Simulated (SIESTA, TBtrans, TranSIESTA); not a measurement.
# Ag chain with one Cl atom in line (relaxed at zero bias, lead layers held): electron transport

Aim: the current through Ag chain with one Cl atom in line (relaxed at zero bias, lead layers held) as the bias grows, with the potential solved under bias. The current runs along the third cell vector; the first and last atoms are layers of the leads.

Main program and level: SIESTA 5.4.2, TranSIESTA 5.4.2 and TBtrans 5.4.2; LDA, numerical atomic orbitals (DZP), PseudoDojo norm-conserving files converted to PSML; Green functions with half-infinite leads, in the first sound run; inputs show where later runs differ.

### 1. The structure

The cell holds 11 atoms: 10 Ag and 1 Cl. Its edges and angles: a = 9.000 Å, b = 9.000 Å, c = 28.319 Å, α = 90.0°, β = 90.0°, γ = 90.0°. Regions: left electrode layer, 3 atoms (3 Ag); scattering region, 5 atoms (4 Ag and 1 Cl); right electrode layer, 3 atoms (3 Ag). Vacuum lies along a and b. The structure's axis is c.

### 2. Relaxation with the leads held

The cell was put together by a script, and a conductance hangs on how the channel binds, so the channel relaxes first, in a cell of fixed length. The input lists the atoms that are held; the electrode layers are among them, since they must match the electrode run.

Input file RELAX.fdf:

```
SystemLabel RELAX
NumberOfAtoms 11
NumberOfSpecies 2
%block ChemicalSpeciesLabel
  1 47 Ag
  2 17 Cl
%endblock ChemicalSpeciesLabel
LatticeConstant 1.0 Ang
%block LatticeVectors
  9.000000 0.000000 0.000000
  0.000000 9.000000 0.000000
  0.000000 0.000000 28.318600
%endblock LatticeVectors
AtomicCoordinatesFormat Ang
%block AtomicCoordinatesAndAtomicSpecies
  4.500000 4.500000 1.330000 1
  4.500000 4.500000 3.990000 1
  4.500000 4.500000 6.650000 1
  4.500000 4.500000 9.310000 1
  4.500000 4.500000 11.970000 1
  4.500000 4.500000 14.159300 2
  4.500000 4.500000 16.348600 1
  4.500000 4.500000 19.008600 1
  4.500000 4.500000 21.668600 1
  4.500000 4.500000 24.328600 1
  4.500000 4.500000 26.988600 1
%endblock AtomicCoordinatesAndAtomicSpecies
XC.Functional LDA
XC.Authors PW92
PAO.BasisSize DZP
PAO.EnergyShift 0.01 Ry
PAO.SplitNorm 0.15
Mesh.Cutoff 300 Ry
ElectronicTemperature 800 K
Spin non-polarized
MaxSCFIterations 100
SCF.MustConverge false
SCF.DM.Tolerance 0.0002
SCF.H.Tolerance 0.002 eV
SCF.Mixer.Method Pulay
SCF.Mixer.Weight 0.1
SCF.Mixer.History 10
WriteMullikenPop 1
%block kgrid.MonkhorstPack
  1 0 0 0.0
  0 1 0 0.0
  0 0 4 0.0
%endblock kgrid.MonkhorstPack
MD.TypeOfRun Broyden
MD.Steps 40
MD.MaxForceTol 0.05 eV/Ang
MD.MaxDispl 0.15 Ang
Geometry.Must.Converge false
WriteForces true
WriteMDXmol true
%block Geometry.Constraints
  atom [1 -- 3]
  atom [9 -- 11]
%endblock Geometry.Constraints
```

Started as:

```bash
$ OMP_NUM_THREADS=1 mpirun -n 4 siesta RELAX.fdf > relax.out
```

What it wrote:

```text
[set-up: chosen lines alone; mixer, timer, moment and ruler lines and repeats of a warning are left out throughout]
                           *  WELCOME TO SIESTA  *
reinit: Reading from file RELAX.fdf
reinit: System Label: RELAX
Semicore shell(s) with  8 electrons included in the valence for Ag
%block PAO.Basis                 # Define Basis set
# WARNING: This information might be incomplete!
Ag                    5                    # Species label, number of l-shells
 n=4   0   1                         # n, l, Nzeta
   2.481
   1.000
 n=5   0   2                         # n, l, Nzeta
   6.776      4.972
   1.000      1.000
 n=4   1   1                         # n, l, Nzeta
   2.799
   1.000
 n=5   1   1                         # n, l, Nzeta
   6.776
   1.000
 n=4   2   2                         # n, l, Nzeta
   4.378      2.867
   1.000      1.000
Cl                    2                    # Species label, number of l-shells
 n=3   0   2                         # n, l, Nzeta
   4.131      2.830
   1.000      1.000
 n=3   1   2 P   1                   # n, l, Nzeta, Polarization, NzetaPol
   5.047      3.494
   1.000      1.000
%endblock PAO.Basis
siesta: System type = chain
initatomlists: Number of atoms, orbitals, and projectors:     11   203   198
redata: Spin configuration                          = none
redata: Mesh Cutoff                                 =   300.0000 Ry
redata: Max. number of SCF Iter                     =      100
Total number of electrons:   197.000000
siesta: k-grid: Number of k-points = 3
  [ 1 -- 3 ]
  [ 9 -- 11 ]
                        Begin Broyden opt. move =      0
Attempting to read DM from file... Failed...
InitMesh: MESH = 96 x 96 x 300 = 2764800
InitMesh: Mesh cutoff (required, used) =   300.000   310.171 Ry
[...]
iscf     Eharris(eV)        E_KS(eV)     FreeEng(eV)     dDmax    Ef(eV) dHmax(eV)
   scf:    1   -42416.941773   -42524.950155   -42525.281889  1.654609 -2.380425 17.841883
   scf:    2   -42590.703976   -42562.106557   -42562.339835  0.987150 -3.459136 12.439738
   scf:    3   -42583.456285   -42576.014776   -42576.107251  0.570591 -4.148632  6.934194
   scf:    4   -42579.529406   -42578.013581   -42578.104664  0.138592 -4.324428  3.423017
   scf:    5   -42579.011550   -42578.635765   -42578.726299  0.098203 -4.472521  1.008584
   scf:    6   -42578.709012   -42578.679061   -42578.769553  0.024422 -4.520409  0.430679
   scf:    7   -42578.691514   -42578.687677   -42578.778259  0.015035 -4.559296  0.115882
   scf:    8   -42578.689497   -42578.689305   -42578.780114  0.012044 -4.587760  0.091153
   scf:    9   -42578.689166   -42578.689421   -42578.780204  0.003114 -4.599729  0.064664
   scf:   10   -42578.689852   -42578.689851   -42578.780627  0.004042 -4.601540  0.029547
   scf:   11   -42578.689927   -42578.689893   -42578.780666  0.000549 -4.602910  0.018549
   scf:   12   -42578.689889   -42578.689906   -42578.780674  0.001229 -4.605479  0.012365
[... 59 or more further cycles, with the geometry moves between them ...]
   scf:    7   -42579.018607   -42579.018604   -42579.110056  0.000313 -4.652425  0.001963
   scf:    8   -42579.018603   -42579.018604   -42579.110057  0.000397 -4.652271  0.002180
   scf:    9   -42579.018606   -42579.018605   -42579.110057  0.000095 -4.652272  0.001247
SCF Convergence by DM+H criterion
max |DM_out - DM_in|         :     0.0000945468
max |H_out - H_in|      (eV) :     0.0012469398
SCF cycle converged after 9 iterations
[...]
siesta: E_KS(eV) =           -42579.0186
[...]
Max    0.112751    constrained
[...]
Begin Broyden opt. move =      6
[...]
InitMesh: MESH = 96 x 96 x 300 = 2764800
InitMesh: Mesh cutoff (required, used) =   300.000   310.171 Ry
[...]
iscf     Eharris(eV)        E_KS(eV)     FreeEng(eV)     dDmax    Ef(eV) dHmax(eV)
   scf:    1   -42578.996734   -42579.009119   -42579.100421  0.014262 -4.646672  0.443959
   scf:    2   -42576.838051   -42578.316704   -42578.408994  0.114586 -4.640584  2.804425
   scf:    3   -42579.089599   -42579.020035   -42579.111403  0.102406 -4.647591  0.099317
   scf:    4   -42579.020473   -42579.020358   -42579.111739  0.002031 -4.648403  0.032498
   scf:    5   -42579.020405   -42579.020398   -42579.111773  0.000976 -4.649123  0.007497
   scf:    6   -42579.020405   -42579.020402   -42579.111776  0.000133 -4.649135  0.004515
   scf:    7   -42579.020406   -42579.020404   -42579.111779  0.000306 -4.649319  0.001184
   scf:    8   -42579.020402   -42579.020403   -42579.111779  0.000283 -4.649478  0.000640
   scf:    9   -42579.020405   -42579.020404   -42579.111779  0.000032 -4.649460  0.000297
SCF Convergence by DM+H criterion
max |DM_out - DM_in|         :     0.0000316608
max |H_out - H_in|      (eV) :     0.0002969834
SCF cycle converged after 9 iterations
[...]
siesta: E_KS(eV) =           -42579.0204
[...]
Max    0.046020    constrained
[...]
outcoor: Relaxed atomic coordinates (Ang):
[...]
siesta: Final energy (eV):
siesta:  Band Struct. =   -6187.760081
siesta:       Kinetic =   14660.759038
siesta:       Hartree =   31862.133295
siesta:         Edftu =       0.000000
siesta:       Eso     =       0.000000
siesta:    Ext. field =       0.000000
siesta:         Exch. =   -5887.220689
siesta:         Corr. =    -495.786848
siesta:     Bulk bias =       0.000000
siesta:   Exch.-corr. =   -6383.007537
siesta:  Ion-electron =  -79201.376800
siesta:       Ion-ion =   -3517.528401
siesta:       Ekinion =       0.000000
siesta: D3 dispersion =       0.000000
siesta:         Total =  -42579.020404
siesta:         Fermi =      -4.649460
siesta: Atomic forces (eV/Ang):
siesta:      1   -0.000000   -0.000000   -0.006028
siesta:      2    0.000000    0.000000    0.008137
siesta:      3   -0.000000   -0.000000   -0.405185
siesta:      4    0.000000    0.000000    0.046019
siesta:      5   -0.000000    0.000000   -0.012912
siesta:      6   -0.000000    0.000000   -0.000000
siesta:      7    0.000000   -0.000000    0.012912
siesta:      8   -0.000000   -0.000000   -0.046020
siesta:      9   -0.000000    0.000000    0.405185
siesta:     10    0.000000   -0.000000   -0.008137
siesta:     11   -0.000000    0.000000    0.006029
siesta: ----------------------------------------
siesta:    Tot    0.000000    0.000000    0.000000
[...]
WARNING: BASIS_ENTHALPY and BASIS_HARRIS_ENTHALPY files are deprecated. They will be removed in future releases.
[...]
Mulliken Atomic Populations:
Atom #   charge [q] valence [e]  Species
     1     0.007228   18.992772  Ag
     2    -0.010993   19.010993  Ag
     3     0.035970   18.964030  Ag
     4    -0.068730   19.068730  Ag
     5     0.091771   18.908229  Ag
     6    -0.110493    7.110493  Cl
     7     0.091771   18.908229  Ag
     8    -0.068730   19.068730  Ag
     9     0.035970   18.964030  Ag
    10    -0.010993   19.010993  Ag
    11     0.007228   18.992772  Ag
--------------------
 Total    -0.000000
[...]
Job completed
Job completed
```

The job ended after 32 s (4 MPI ranks of Arm Neoverse V2, shared host; peak memory 1 GiB).

Step by step:

```tsv
step	energy less that of the first step (eV)
1	0.0000
2	-0.1535
3	-0.2801
4	-0.1493
5	-0.3273
6	-0.3287
```

The atoms that moved most (Å):

```tsv
atom	dx	dy	dz	length
Ag5	0.000	0.000	-0.171	0.171
Ag7	0.000	0.000	0.171	0.171
Ag8	0.000	0.000	0.094	0.094
Ag4	0.000	0.000	-0.094	0.094
```

The relaxed structure:

```xyz
11
Lattice="9.0000 0.0000 0.0000 0.0000 9.0000 0.0000 0.0000 0.0000 28.3186" Properties=species:S:1:pos:R:3
Ag    4.5000    4.5000    1.3300
Ag    4.5000    4.5000    3.9900
Ag    4.5000    4.5000    6.6500
Ag    4.5000    4.5000    9.2163
Ag    4.5000    4.5000   11.7987
Cl    4.5000    4.5000   14.1593
Ag    4.5000    4.5000   16.5199
Ag    4.5000    4.5000   19.1023
Ag    4.5000    4.5000   21.6686
Ag    4.5000    4.5000   24.3286
Ag    4.5000    4.5000   26.9886
```

This step gave:

| Quantity | Value |
| --- | --- |
| free energy | -42579.1118 eV |
| Fermi energy | -4.649 eV |
| orbitals | 203 |
| largest force component on a free atom | 0.04602 eV/Å |
| geometry steps | 7 |

The path lists 6 of the run's 7 geometries; the energy of the last one is missing from the table. From the first geometry to the last the energy changes by -0.331 eV.

### 3. Bulk run of the lead

This step: LDA, numerical atomic orbitals (DZP), PseudoDojo norm-conserving files converted to PSML; periodic bulk run (SIESTA 5.4.2).

System of this step: principal layer of the lead. The cell holds 3 atoms: 3 Ag. Its edges and angles: a = 9.000 Å, b = 9.000 Å, c = 7.980 Å, α = 90.0°, β = 90.0°, γ = 90.0°. Vacuum lies along a and b. The structure's axis is c.

First the electrode alone: a periodic run of one principal layer, saved for the self-energies. Its Fermi level is the reference for all that follows.

Input file ELEC.fdf:

```
SystemLabel ELEC
NumberOfAtoms 3
NumberOfSpecies 2
%block ChemicalSpeciesLabel
  1 47 Ag
  2 17 Cl
%endblock ChemicalSpeciesLabel
LatticeConstant 1.0 Ang
%block LatticeVectors
  9.000000 0.000000 0.000000
  0.000000 9.000000 0.000000
  0.000000 0.000000 7.980000
%endblock LatticeVectors
AtomicCoordinatesFormat Ang
%block AtomicCoordinatesAndAtomicSpecies
  4.500000 4.500000 1.330000 1
  4.500000 4.500000 3.990000 1
  4.500000 4.500000 6.650000 1
%endblock AtomicCoordinatesAndAtomicSpecies
XC.Functional LDA
XC.Authors PW92
PAO.BasisSize DZP
PAO.EnergyShift 0.01 Ry
PAO.SplitNorm 0.15
Mesh.Cutoff 300 Ry
ElectronicTemperature 300 K
Spin non-polarized
MaxSCFIterations 200
SCF.MustConverge true
SCF.DM.Tolerance 0.0001
SCF.H.Tolerance 0.001 eV
SCF.Mixer.Method Pulay
SCF.Mixer.Weight 0.1
SCF.Mixer.History 10
WriteMullikenPop 1
%block kgrid.MonkhorstPack
  1 0 0 0.0
  0 1 0 0.0
  0 0 38 0.0
%endblock kgrid.MonkhorstPack
Diag.ParallelOverK true
TS.HS.Save true
TS.DE.Save true
```

Started as:

```bash
$ OMP_NUM_THREADS=1 mpirun -n 4 siesta ELEC.fdf > main.lead.out
```

What it wrote:

```text
[set-up: chosen lines alone; mixer, timer, moment and ruler lines and repeats of a warning are left out throughout]
                           *  WELCOME TO SIESTA  *
reinit: Reading from file ELEC.fdf
reinit: System Label: ELEC
Semicore shell(s) with  8 electrons included in the valence for Ag
%block PAO.Basis                 # Define Basis set
# WARNING: This information might be incomplete!
Ag                    5                    # Species label, number of l-shells
 n=4   0   1                         # n, l, Nzeta
   2.481
   1.000
 n=5   0   2                         # n, l, Nzeta
   6.776      4.972
   1.000      1.000
 n=4   1   1                         # n, l, Nzeta
   2.799
   1.000
 n=5   1   1                         # n, l, Nzeta
   6.776
   1.000
 n=4   2   2                         # n, l, Nzeta
   4.378      2.867
   1.000      1.000
Cl                    2                    # Species label, number of l-shells
 n=3   0   2                         # n, l, Nzeta
   4.131      2.830
   1.000      1.000
 n=3   1   2 P   1                   # n, l, Nzeta, Polarization, NzetaPol
   5.047      3.494
   1.000      1.000
%endblock PAO.Basis
siesta: System type = chain
initatomlists: Number of atoms, orbitals, and projectors:      3    57    54
redata: Spin configuration                          = none
redata: Mesh Cutoff                                 =   300.0000 Ry
redata: Max. number of SCF Iter                     =      200
Total number of electrons:    57.000000
siesta: k-grid: Number of k-points = 20
Attempting to read DM from file... Failed...
InitMesh: MESH = 96 x 96 x 90 = 829440
InitMesh: Mesh cutoff (required, used) =   300.000   314.456 Ry
[...]
iscf     Eharris(eV)        E_KS(eV)     FreeEng(eV)     dDmax    Ef(eV) dHmax(eV)
   scf:    1   -12594.288688   -12624.100054   -12624.119154  1.592429 -2.380748 16.872753
   scf:    2   -12644.059476   -12635.387843   -12635.404376  0.773162 -3.528944  9.230228
   scf:    3   -12641.644332   -12639.085978   -12639.088698  0.368615 -4.150819  3.317320
   scf:    4   -12639.764810   -12639.555639   -12639.558237  0.162105 -4.462698  0.159268
   scf:    5   -12639.556676   -12639.556246   -12639.558841  0.005249 -4.501530  0.043979
   scf:    6   -12639.556047   -12639.556175   -12639.558772  0.004894 -4.527437  0.057550
   scf:    7   -12639.556385   -12639.556307   -12639.558904  0.002631 -4.535337  0.008919
mix: Pulay -- inversion failed, > SVD [rank/size] 4 / 6
   scf:    8   -12639.556313   -12639.556311   -12639.558907  0.000386 -4.535908  0.001413
   scf:    9   -12639.556311   -12639.556311   -12639.558907  0.000019 -4.535967  0.001061
   scf:   10   -12639.556311   -12639.556311   -12639.558907  0.000013 -4.536012  0.000822
SCF Convergence by DM+H criterion
max |DM_out - DM_in|         :     0.0000133435
max |H_out - H_in|      (eV) :     0.0008220879
SCF cycle converged after 10 iterations
[...]
siesta: E_KS(eV) =           -12639.5563
[...]
Max    0.000000    constrained
[...]
siesta: Final energy (eV):
siesta:  Band Struct. =   -1825.008856
siesta:       Kinetic =    4351.485812
siesta:       Hartree =    9385.933557
siesta:         Edftu =       0.000000
siesta:       Eso     =       0.000000
siesta:    Ext. field =       0.000000
siesta:         Exch. =   -1733.454501
siesta:         Corr. =    -144.543071
siesta:     Bulk bias =       0.000000
siesta:   Exch.-corr. =   -1877.997572
siesta:  Ion-electron =  -23369.723176
siesta:       Ion-ion =   -1129.254932
siesta:       Ekinion =       0.000000
siesta: D3 dispersion =       0.000000
siesta:         Total =  -12639.556311
siesta:         Fermi =      -4.536012
[...]
WARNING: BASIS_ENTHALPY and BASIS_HARRIS_ENTHALPY files are deprecated. They will be removed in future releases.
[...]
Mulliken Atomic Populations:
Atom #   charge [q] valence [e]  Species
     1    -0.000000   19.000000  Ag
     2     0.000000   19.000000  Ag
     3     0.000000   19.000000  Ag
--------------------
 Total    -0.000000
[...]
Job completed
Job completed
```

Run time: 2.4 s. Hardware: 4 MPI ranks; peak memory 0.72 GiB.

This step gave:

```yaml
free_energy: -12639.5589 eV
fermi_energy: -4.536 eV
orbitals: 57
largest_coupling_past_the_next_principal_layer: 0 eV
```

SIESTA lists orbital radii in bohr. The longest on the lead's atoms, 6.78 bohr, is 3.59 Å, so two such orbitals overlap up to 7.17 Å; the nearest atoms of layers two apart are 10.64 Å apart. The projectors of the pseudopotentials let the Hamiltonian reach a little farther than the overlap.

The open system couples each principal layer to its neighbours alone. The stored Hamiltonian has no element past the next layer.

(Part 1 of 5 ends here.)

[Logs are printed without paths, hosts, clocks, repeated set-up lines and the standing remarks that a program may print on its own settings, such as how far it seeks lower states.]

[Hosts, paths, dates, database ids (printed as entryN), source tags and the programs' standing remarks are cut or masked in the printed files.]

[The hand estimate by Mott's formula is printed only where it lies within 25 % of the full integral.]
